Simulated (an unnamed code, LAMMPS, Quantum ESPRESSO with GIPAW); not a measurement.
# A simulated 27Al 3Q-MAS spectrum of Si5La4Al4CaO23

The model is a lanthanum aluminosilicate glass of 37 atoms, Si5La4Al4CaO23, relaxed by DFT; shifts by GIPAW (PBE, against aqueous Al3+), field gradients by PAW. The triple-quantum MAS spectrum is simulated at 11.7 T (129.9 MHz, spin 5/2), sheared, with both axes in ppm so that δ_F1 = δ_iso − (10/17) δ_QIS and the centre of gravity δ_F2 = δ_iso + δ_QIS.

```tsv
ridge	atoms	δ_F1 (ppm)	δ_F2 (ppm)
1	1	90.95	57.62
2	1	87.88	51.97
3	1	69.03	62.90
4	1	66.93	33.48
```

Q: What are the isotropic shift and the quadrupolar product behind each ridge?

δ_iso = (17 δ_F1 + 10 δ_F2) / 27 and δ_QIS = (17/27)(δ_F2 − δ_F1) = −6000 (P_Q/ν0)² ppm, with P_Q = |C_Q| (1 + η²/3)^½.

```tsv
ridge	δ_iso (ppm)	P_Q (MHz)	surroundings in the model	mean bond (Å)	bridge angle (°)
1	78.6	7.68	Al[4]	1.762	137
2	74.6	7.98	Al[4]	1.776	137
3	66.8	3.30	Al[4]	1.753	138
4	54.5	7.70	Al[4]	1.769	149
```

The last columns come from the model and can't be read from the spectrum alone. A cell this small, quenched at 20 K/ps, samples local units but gives no reliable shares of them. Strain and the lack of motion tend to raise the couplings of tetrahedral and modifier sites above measured ones. The swapped cations sit on sites inherited from the quenched model, so the network has not adjusted to them beyond a local relaxation. Non-bridging oxygen on aluminium is rare in real glasses unless modifiers are in large excess, and a fast quench makes more of it. In tests on four oxide crystals this set-up gave field gradients 4 to 9 % above those of a second PAW code at oxygen, and 6 % below at Al in corundum. Spin-orbit coupling is missing, which matters for the heavy atoms and their light neighbours. The response used a single k-point, (¼, ¼, ¼). In tests on three oxide cells of about 25 atoms that left errors of 1 to 3.5 ppm on Si and Al, under 1 ppm on B, Li and H and 5 to 12 ppm on O (r.m.s., against a shifted 2×2×2 mesh); other nuclei were not tested. Spans missed by up to 10 ppm on Si and Al and by tens of ppm on O, so none are given for anions. The reference line of 27Al has a scatter of 4.0 ppm.

Wall times in the study that this comes from, which may hold more runs than are used here (PBE, CaLa4Al4Si5O23, 37 atoms), on shared hosts:

| program | run | k-mesh | cutoff | hardware | wall time |
| --- | --- | --- | --- | --- | --- |
| unnamed code | SCF and fields at the nuclei | 2×2×2 | 420 eV | 4 threads of Arm Neoverse V1 | 35 s |

Each time is that of one step. Some steps read the files of earlier runs, which need not all be listed here.

[Logs are printed without paths, hosts, clocks, repeated set-up lines and the standing remarks that a program may print on its own settings, such as how far it seeks lower states.]

[Hosts, paths, dates, database ids (printed as entryN), source tags and the programs' standing remarks are cut or masked in the printed files.]

[Where a shifted k mesh is named, it is that of the shielding runs; field gradients and relaxations by the unnamed code can have run on the unshifted mesh.]

[This study's Quantum ESPRESSO runs used a patched development version (8.0dev).]
